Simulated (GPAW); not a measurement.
# The (001) face of hcp Ti (7-atom slab): surface electronic structure

Wanted: the bands by layer, the work function or ionisation potential, and valence spectra of the (001) face of hcp Ti (7-atom slab).

Method: DFT, PBEsol, PAW datasets of GPAW, plane waves, scalar-relativistic, in GPAW 26.7.0.

### 1. The starting structure

The cell holds 7 atoms: 7 Ti. Cell: a = 2.951 Å, b = 2.951 Å, c = 28.050 Å, α = 90.0°, β = 90.0°, γ = 60.0°. It derives from Ti. How the cell was made: stoichiometric; both faces alike; layers: 7. Regions: L1, 1 atom (1 Ti); L2, 1 atom (1 Ti); L3, 1 atom (1 Ti); mid, 1 atom (1 Ti); rest, 3 atoms (3 Ti). Vacuum lies along c.

Structure file:

```cif
data_structure
_symmetry_space_group_name_H-M 'P 1'
_symmetry_Int_Tables_number 1
_cell_length_a 2.9510
_cell_length_b 2.9510
_cell_length_c 28.0497
_cell_angle_alpha 90.000
_cell_angle_beta 90.000
_cell_angle_gamma 60.000
_cell_volume 211.54
loop_
_atom_site_label
_atom_site_type_symbol
_atom_site_fract_x
_atom_site_fract_y
_atom_site_fract_z
_atom_site_occupancy
Ti1 Ti 0.00000 0.00000 0.75044 1
Ti2 Ti 0.66667 0.66667 0.66696 1
Ti3 Ti 0.00000 0.00000 0.58348 1
Ti4 Ti 0.66667 0.66667 0.50000 1
Ti5 Ti 0.00000 0.00000 0.41652 1
Ti6 Ti 0.66667 0.66667 0.33304 1
Ti7 Ti 0.00000 0.00000 0.24956 1
```

### 2. Relaxation

The cut or typed positions aren't at rest, and spectra shift with geometry, so the relaxation comes first. 3 atoms are held to stand for the bulk.

The input, run.py:

```python
import json
import numpy as np
from ase import Atoms
from ase.parallel import paropen
from gpaw import GPAW, PW, FermiDirac, Mixer, MixerDif, setup_paths
from ase.constraints import FixAtoms
from ase.optimize import BFGS

setup_paths.insert(0, '.')
atoms = Atoms(['Ti', 'Ti', 'Ti', 'Ti', 'Ti', 'Ti', 'Ti'],
              cell=[[2.951, 0.0, 0.0], [1.4755, 2.555641, 0.0], [0.0, 0.0, 28.049711]],
              scaled_positions=[[0.0, 0.0, 0.750443], [0.666667, 0.666667, 0.666962], [0.0, 0.0, 0.583481], [0.666667, 0.666667, 0.5], [0.0, 0.0, 0.416519], [0.666667, 0.666667, 0.333038], [0.0, 0.0, 0.249557]],
              pbc=(True, True, True))
params = dict(mode=PW(420),
              xc='PBEsol',
              kpts={'size': (12, 12, 1), 'gamma': True},
              occupations=FermiDirac(0.05),
              nbands=-8,
              maxiter=200,
              txt='gs.txt',
              mixer=Mixer(0.05, 8, 80))
atoms.set_constraint(FixAtoms([2, 3, 4]))
atoms.calc = calc = GPAW(**params)
opt = BFGS(atoms, trajectory='relax.traj', logfile='relax.log')
done = opt.run(fmax=0.03, steps=45)
atoms.get_potential_energy()
ef = calc.get_fermi_level()
nk, ns = len(calc.get_ibz_k_points()), calc.get_number_of_spins()
out = dict(free=atoms.get_potential_energy(force_consistent=True), ef=ef, nel=calc.get_number_of_electrons(), cell=atoms.cell[:], frac=atoms.get_scaled_positions(wrap=False),
           eig=[[calc.get_eigenvalues(k, s) for k in range(nk)] for s in range(ns)], forces=atoms.get_forces(apply_constraint=False), done=bool(done))
out['v'] = calc.get_electrostatic_potential().mean(axis=(0, 1))
with paropen('out.json', 'w') as f:
    json.dump(out, f, default=lambda a: a.tolist())
```

Started as:

```console
$ gpaw-setup -f PBEsol Ti > setup.log
$ OMP_NUM_THREADS=1 mpirun -n 4 gpaw python run.py > run.log
```

Numbers of over 12 decimals in the logs are rounded to 6 here.

What it wrote:

```text
__  _  _
 | _ |_)|_||  |
 |__||  | ||/\| - 26.7.0

units:  Angstrom and eV
cores:  4
OpenMP: True

Versions:

Paths:

Git-hashes:

OMP_NUM_THREADS: 1

Environment variables:
  GPAW_CPUPY:          False
  GPAW_DEBUG:          False
  GPAW_MPI_BACKEND:    cgpaw
  GPAW_MPI_OPTIONS:    None
  GPAW_NO_C_EXTENSION: False
  GPAW_NO_GPU_MPI:     False
  GPAW_TRACE:          False
  GPAW_USE_GPUS:       False

Input parameters:
  mode=PW(ecut=420.0),
  kpts=MonkhorstPack(size=(12, 12, 1), gamma=True),
  maxiter=200,
  mixer=Pulay(name='pulay', nmaxold=8, beta=0.05, weight=80, sigma=0.015, g_ss=None),
  nbands=-8,
  occupations=Occupations(name='fermi-dirac', width=0.05, fixmagmom=False),
  xc=XC(name='PBEsol')

Diagonalizing LCAO Hamiltonian
Converting LCAO to pw mode

       Ti

                Ti

       Ti
                Ti

       Ti

                Ti

       Ti

Atoms  # Å, Bohr magnetons
|   | symbol |        x |        y |         z |    initial magnetic moments |
|---|--------|----------|----------|-----------|-----------------------------|
| 0 |     Ti | 0.000000 | 0.000000 | 21.049709 | ( 0.0000,  0.0000,  0.0000) |
| 1 |     Ti | 2.951001 | 1.703762 | 18.708091 | ( 0.0000,  0.0000,  0.0000) |
| 2 |     Ti | 0.000000 | 0.000000 | 16.366473 | ( 0.0000,  0.0000,  0.0000) |
| 3 |     Ti | 2.951001 | 1.703762 | 14.024855 | ( 0.0000,  0.0000,  0.0000) |
| 4 |     Ti | 0.000000 | 0.000000 | 11.683238 | ( 0.0000,  0.0000,  0.0000) |
| 5 |     Ti | 2.951001 | 1.703762 |  9.341620 | ( 0.0000,  0.0000,  0.0000) |
| 6 |     Ti | 0.000000 | 0.000000 |  7.000002 | ( 0.0000,  0.0000,  0.0000) |

Unit cell  # Å
| periodic |        x |        y |         z |   lengths |    angles |
|----------|----------|----------|-----------|-----------|-----------|
|      yes | 2.951000 | 0.000000 |  0.000000 |  2.951000 | 90.000000 |
|      yes | 1.475500 | 2.555641 |  0.000000 |  2.951000 | 90.000000 |
|      yes | 0.000000 | 0.000000 | 28.049711 | 28.049711 | 60.000000 |

Number of symmetries: 2
Symmetry operations  # r_c * U_cc + t_c -> r_c
|   | kind |            matrix            |
|---|------|------------------------------|
| 0 |  E   |  1, 0, 0,  0, 1, 0,  0, 0, 1 |
| 1 |  σ   |  1, 0, 0,  0, 1, 0,  0, 0,-1 |

BZ-sampling:
  Number of BZ points: 144
  Number of IBZ points: 74

  Monkhorst-Pack size: [12, 12, 1]
  Monkhorst-Pack shift: [0.041667, 0.041667, 0.0]

K-points  # in reciprocal-cell coordinates
|     |                                coordinates |     weight |
|-----|--------------------------------------------|------------|
|   0 | ( -0.00000000,  -0.00000000,   0.00000000) | 0.00694444 |
|   1 | ( -0.00000000,   0.08333333,   0.00000000) | 0.01388889 |
|   2 | ( -0.00000000,   0.16666667,   0.00000000) | 0.01388889 |
|   3 | ( -0.00000000,   0.25000000,   0.00000000) | 0.01388889 |
|   4 | ( -0.00000000,   0.33333333,   0.00000000) | 0.01388889 |
|   5 | ( -0.00000000,   0.41666667,   0.00000000) | 0.01388889 |
|   6 | ( -0.00000000,   0.50000000,   0.00000000) | 0.00694444 |
|   7 | (  0.08333333,  -0.41666667,   0.00000000) | 0.01388889 |
|   8 | (  0.08333333,  -0.33333333,   0.00000000) | 0.01388889 |
|   9 | (  0.08333333,  -0.25000000,   0.00000000) | 0.01388889 |
| ... |                                            |            |
|  73 | (  0.50000000,   0.50000000,   0.00000000) | 0.00694444 |

Plane wave coefficients: 4199
Cutoff: 420.0 eV

Spin-components: 1 (collinear spins)
Bands:           50
Projectors:      42
Spin-degeneracy: 2
Datatype:        complex128

  Storage: CPU
  Wave functions: 240_648_000 bytes (60_162_000 per core)
  Projectors: 105_885_120 bytes (26_471_280 per core)

Parallelization:
  kpt:    4
  domain: 1
  band:   1

Density:
  Valence electrons: 84.0
  Components: 1
  Grid points: [ 14  14 135]
  Charge: 0.0  # |e|

Potential:
  Grid points: [ 14  14 135]

species:
  Ti:
    name:    Titanium
    Z:       22.0
    valence: 12
    core:    10
    charge:  0.0  # [|e|]
    compensation charges:
      type: gauss
      rc: 0.38  # [Å]
      lmax: 2
    cutoffs:
      filter: 2.23  # [Å]
      core: 1.02  # [Å]
    projectors
    | kind |    occ | energy [eV] | rcut [Å] |
    |------|--------|-------------|----------|
    |   3s |  2.000 |     -62.441 |    1.270 |
    |   4s |  2.000 |      -4.477 |    1.270 |
    |   3p |  6.000 |     -38.776 |    1.058 |
    |   4p |  0.000 |      -1.449 |    1.058 |
    |   3d |  2.000 |      -4.275 |    1.058 |
    |    d |        |      22.937 |    1.058 |

    Using partial waves for Ti as LCAO basis

Reference energy: -162384.233534  # eV

eigensolver:
  PPCG
  Converge bands: occupied
  niter=2

density mixing:
  Pulay-Mixer
  Linear mixing parameters: 0.05
  Old densities: 8
  Fourier metric: weight=80, sigma=0.015

occupation numbers:
  Fermi-Dirac:
    width: 0.0500  # eV

poisson solver:
  ecut: 3360.0  # eV

xc functional:
  name: PBEsol with 2 nearest neighbor stencil

Initialization done in: 3.190 s

convergence criteria:
- Maximum [total energy] change in last 3 cyles: 0.0005 eV / valence electron
- Maximum integral of absolute [dens]ity change: 0.0001 electrons / valence electron
- Maximum integral of absolute [eigenst]ate change: 4e-08 eV^2 / valence electron
maximum number of iterations: 200

SCF iterations
|iter     |     time |      energy | eigst |  dens |
|---------|----------|-------------|-------|-------|
|iter:   1|       0s |  -51.250793 | +0.11 |       |
|iter:   2|       5s |  -64.898628 | +0.51 | -1.11 |
|iter:   3|      10s |  -49.317644 | -0.45 | -0.76 |
|iter:   4|      15s |  -48.975387 | -1.14 | -1.18 |
|iter:   5|      20s |  -47.825878 | -0.48 | -1.25 |
|iter:   6|      26s |  -47.790677 | -1.12 | -1.64 |
|iter:   7|      31s |  -47.648331 | -1.75 | -1.60 |
|iter:   8|      36s |  -47.638071 | -1.94 | -1.81 |
|iter:   9|      41s |  -47.635044c| -2.78 | -2.00 |
|iter:  10|      46s |  -47.658432c| -2.32 | -2.03 |
|iter:  11|      52s |  -47.635069c| -2.78 | -2.09 |
|iter:  12|      57s |  -47.640552c| -3.36 | -2.17 |
|iter:  13|      62s |  -47.655948c| -2.31 | -2.18 |
|iter:  14|      67s |  -47.644286c| -2.76 | -2.18 |
|iter:  15|      72s |  -47.643895c| -3.17 | -2.59 |
|iter:  16|      77s |  -47.644256c| -3.64 | -2.74 |
|iter:  17|      83s |  -47.644393c| -3.82 | -2.82 |
|iter:  18|      88s |  -47.644029c| -3.92 | -2.96 |
|iter:  19|      93s |  -47.644142c| -4.11 | -3.15 |
|iter:  20|      98s |  -47.644133c| -4.93 | -3.13 |
|iter:  21|     103s |  -47.644068c| -5.48 | -3.26 |
|iter:  22|     108s |  -47.644011c| -4.95 | -3.38 |
[...]
dipole moment: (-49.307813, -28.467886, 0.000260)  # |e|*Ang

Fermi level: 3.057
Eigenvalues  # (at kpt = [-0.000, -0.000, 0.000])
| band index |      eig [eV] | occ [0-2] |
|------------|---------------|-----------|
[...]
|        ... |               |           |
[...]
|        ... |               |           |
[...]
No gap
No difference between direct/indirect transitions

Forces  # eV/Ang
|        x |        y |        z |
|----------|----------|----------|
[...]
Force computation time: 0.644  # s

[...]
Ti

Atoms  # Å, Bohr magnetons
|   | symbol |        x |        y |         z |    initial magnetic moments |
|---|--------|----------|----------|-----------|-----------------------------|
[...]
| 6 |     Ti | 0.000002 | 0.000001 |  7.251753 | ( 0.0000,  0.0000,  0.0000) |

Unit cell  # Å
| periodic |        x |        y |         z |   lengths |    angles |
|----------|----------|----------|-----------|-----------|-----------|
|      yes | 2.951000 | 0.000000 |  0.000000 |  2.951000 | 90.000000 |
|      yes | 1.475500 | 2.555641 |  0.000000 |  2.951000 | 90.000000 |
|      yes | 0.000000 | 0.000000 | 28.049711 | 28.049711 | 60.000000 |

Initialization done in: 0.868 s

convergence criteria:
- Maximum [total energy] change in last 3 cyles: 0.0005 eV / valence electron
- Maximum integral of absolute [dens]ity change: 0.0001 electrons / valence electron
- Maximum integral of absolute [eigenst]ate change: 4e-08 eV^2 / valence electron
maximum number of iterations: 200

SCF iterations
|iter     |     time |      energy | eigst |  dens |
|---------|----------|-------------|-------|-------|
|iter:   1|    1523s |  -53.266445 | -0.24 |       |
[...]
|iter:  10|    1570s |  -47.873912 | -1.92 | -1.94 |
|iter:  11|    1575s |  -48.060648 | -1.59 | -2.11 |
|iter:  12|    1580s |  -48.343935 | -2.02 | -1.63 |
|iter:  13|    1585s |  -48.210904 | -2.91 | -1.44 |
|iter:  14|    1590s |  -47.972572 | -2.03 | -1.50 |
|iter:  15|    1596s |  -47.915276 | -1.38 | -1.73 |
|iter:  16|    1601s |  -47.866899 | -2.10 | -1.91 |
|iter:  17|    1606s |  -47.879756 | -2.45 | -2.61 |
[...]
|iter:  40|    1711s |  -47.864606c| -7.04 | -4.75c|
|iter:  41|    1714s |  -47.864607c| -7.05 | -4.74c|
|iter:  42|    1716s |  -47.864607c| -7.58c| -4.81c|

Converged in 42 steps
SCF loop duration: 198.061 s (4.716 s/step)
Energy contributions relative to reference atoms: (reference = -162384.233534)

Energy contributions:
  Kinetic:          30.242710
  Coulomb:         -29.546896
  Zero:              0.222564
  External:          0.000000
  Xc:              -48.741665
  Entropy:          -0.082640
  Spinorbit:         0.000000
  ----------------------------
  Free energy:     -47.905926
  Extrapolated:    -47.864607

dipole moment: (-49.309097, -28.468631, 0.000137)  # |e|*Ang

Fermi level: 3.047
Eigenvalues  # (at kpt = [-0.000, -0.000, 0.000])
| band index |      eig [eV] | occ [0-2] |
|------------|---------------|-----------|
[...]
|        ... |               |           |
[...]
|        ... |               |           |
[...]
No gap
No difference between direct/indirect transitions

Forces  # eV/Ang
|        x |        y |        z |
|----------|----------|----------|
[...]
|  0.00001 | -0.00001 | -0.04471 |  # Ti   6

Force computation time: 0.650  # s

       Ti

                Ti

       Ti
                Ti

       Ti
                Ti

       Ti

Atoms  # Å, Bohr magnetons
|   | symbol |        x |        y |         z |    initial magnetic moments |
|---|--------|----------|----------|-----------|-----------------------------|
| 0 |     Ti | 0.000002 | 0.000001 | 20.802338 | ( 0.0000,  0.0000,  0.0000) |
| 1 |     Ti | 2.951001 | 1.703761 | 18.688253 | ( 0.0000,  0.0000,  0.0000) |
| 2 |     Ti | 0.000000 | 0.000000 | 16.366473 | ( 0.0000,  0.0000,  0.0000) |
| 3 |     Ti | 2.951001 | 1.703762 | 14.024855 | ( 0.0000,  0.0000,  0.0000) |
| 4 |     Ti | 0.000000 | 0.000000 | 11.683238 | ( 0.0000,  0.0000,  0.0000) |
| 5 |     Ti | 2.951001 | 1.703761 |  9.361458 | ( 0.0000,  0.0000,  0.0000) |
| 6 |     Ti | 0.000002 | 0.000001 |  7.247373 | ( 0.0000,  0.0000,  0.0000) |

Unit cell  # Å
| periodic |        x |        y |         z |   lengths |    angles |
|----------|----------|----------|-----------|-----------|-----------|
|      yes | 2.951000 | 0.000000 |  0.000000 |  2.951000 | 90.000000 |
|      yes | 1.475500 | 2.555641 |  0.000000 |  2.951000 | 90.000000 |
|      yes | 0.000000 | 0.000000 | 28.049711 | 28.049711 | 60.000000 |

Initialization done in: 0.887 s

convergence criteria:
- Maximum [total energy] change in last 3 cyles: 0.0005 eV / valence electron
- Maximum integral of absolute [dens]ity change: 0.0001 electrons / valence electron
- Maximum integral of absolute [eigenst]ate change: 4e-08 eV^2 / valence electron
maximum number of iterations: 200

SCF iterations
|iter     |     time |      energy | eigst |  dens |
|---------|----------|-------------|-------|-------|
|iter:   1|    1723s |  -47.871934c| -2.89 |       |
[...]
|iter:   3|    1734s |  -47.871146c| -3.07 | -2.44 |
|iter:   4|    1739s |  -47.865475c| -3.96 | -2.42 |
|iter:   5|    1744s |  -47.865082c| -4.26 | -3.03 |
|iter:   6|    1750s |  -47.864854c| -4.44 | -3.30 |
|iter:   7|    1755s |  -47.864772c| -4.65 | -3.49 |
|iter:   8|    1760s |  -47.864809c| -5.49 | -3.65 |
|iter:   9|    1766s |  -47.864788c| -5.31 | -3.76 |
|iter:  10|    1771s |  -47.864789c| -6.36 | -4.11c|
|iter:  11|    1776s |  -47.864798c| -5.99 | -4.11c|
|iter:  12|    1782s |  -47.864799c| -5.68 | -4.02c|
|iter:  13|    1787s |  -47.864788c| -6.03 | -3.92 |
|iter:  14|    1792s |  -47.864787c| -6.78 | -4.29c|
|iter:  15|    1798s |  -47.864787c| -7.10 | -4.44c|
|iter:  16|    1803s |  -47.864785c| -6.89 | -4.46c|
|iter:  17|    1808s |  -47.864786c| -7.43c| -4.93c|

Converged in 17 steps
SCF loop duration: 90.446 s (5.320 s/step)
Energy contributions relative to reference atoms: (reference = -162384.233534)

Energy contributions:
  Kinetic:          30.009879
  Coulomb:         -29.382992
  Zero:              0.223132
  External:          0.000000
  Xc:              -48.673289
  Entropy:          -0.083031
  Spinorbit:         0.000000
  ----------------------------
  Free energy:     -47.906302
  Extrapolated:    -47.864786

dipole moment: (-49.309000, -28.468580, 0.001193)  # |e|*Ang

Fermi level: 3.046
Eigenvalues  # (at kpt = [-0.000, -0.000, 0.000])
| band index |      eig [eV] | occ [0-2] |
|------------|---------------|-----------|
[...]
|        ... |               |           |
[...]
|         38 |         3.375 |     0.003 |
|         39 |         3.607 |     0.000 |
|         40 |         3.607 |     0.000 |
|         41 |         3.649 |     0.000 |
|         42 |         3.649 |     0.000 |
|         43 |         3.659 |     0.000 |
|         44 |         3.659 |     0.000 |
|        ... |               |           |
|         49 |         3.841 |     0.000 |

No gap
No difference between direct/indirect transitions

Forces  # eV/Ang
|        x |        y |        z |
|----------|----------|----------|
|  0.00000 |  0.00000 |  0.01519 |  # Ti   0
|  0.00000 |  0.00000 | -0.00619 |  # Ti   1
| -0.00000 | -0.00000 | -0.31339 |  # Ti   2
| -0.00001 | -0.00000 |  0.00000 |  # Ti   3
| -0.00000 | -0.00000 |  0.31339 |  # Ti   4
|  0.00000 |  0.00000 |  0.00619 |  # Ti   5
|  0.00000 |  0.00000 | -0.01519 |  # Ti   6

Force computation time: 0.661  # s

timing:  # [seconds]
  Total:  1818.019  # ━━━━━━━━━━━━━━━━━━━━━━━━━━━━━━━━━━━━━━━━━━━━━━━━━━━━━━━
  Init:      2.911  #
  SCF:    1798.772  # ━━━━━━━━━━━━━━━━━━━━━━━━━━━━━━━━━━━━━━━━━━━━━━━━━━━━━━╸
  Forces:    7.079  #
  Move:      8.681  # ╸

Max RSS: 291.723  # MiB
```

It took 30 min on 4 MPI ranks of Arm Neoverse V2, shared host.

Step by step:

| step | energy less that of the first step (eV) | largest force (eV/Å) |
| --- | --- | --- |
| 1 | 0.0000 | 0.7917 |
| 2 | -0.0288 | 0.7597 |
| 3 | -0.0277 | 1.3292 |
| 4 | -0.1697 | 0.3847 |
| 5 | -0.1874 | 0.1923 |
| 6 | -0.1904 | 0.1818 |
| 7 | -0.1922 | 0.1973 |
| 8 | -0.2066 | 0.2649 |
| 9 | -0.2168 | 0.1883 |
| 10 | -0.2205 | 0.0457 |
| 11 | -0.2207 | 0.0152 |

The atoms that moved most (Å):

| atom | dx | dy | dz | length |
| --- | --- | --- | --- | --- |
| Ti1 | 0.000 | 0.000 | -0.247 | 0.247 |
| Ti7 | 0.000 | 0.000 | 0.247 | 0.247 |
| Ti2 | 0.000 | 0.000 | -0.020 | 0.020 |
| Ti6 | 0.000 | 0.000 | 0.020 | 0.020 |

The relaxed structure:

```xyz
7
Lattice="2.9510 0.0000 0.0000 1.4755 2.5556 0.0000 0.0000 0.0000 28.0497" Properties=species:S:1:pos:R:3
Ti    0.0000    0.0000   20.8023
Ti    2.9510    1.7038   18.6883
Ti    0.0000    0.0000   16.3665
Ti    2.9510    1.7038   14.0249
Ti    0.0000    0.0000   11.6832
Ti    2.9510    1.7038    9.3615
Ti    0.0000    0.0000    7.2474
```

This step gave:

```
free energy               : -47.91 eV
Fermi energy              : 3.046 eV
work function, upper face : 4.462 eV
work function, lower face : 4.462 eV
```

The relaxation ends 32 meV an atom lower, with a reported largest force of 0.015 eV/Å.

(Continued in part 2 of 3.)

[Logs are printed without paths, hosts, clocks, repeated set-up lines and the standing remarks that a program may print on its own settings, such as how far it seeks lower states.]

[Hosts, paths, dates, database ids (printed as entryN), source tags and the programs' standing remarks are cut or masked in the printed files.]

[Maps of the electrostatic potential energy from the unnamed code leave out the sawtooth potential of an applied field or a dipole correction, so their vacuum need not be flat; work functions include it.]
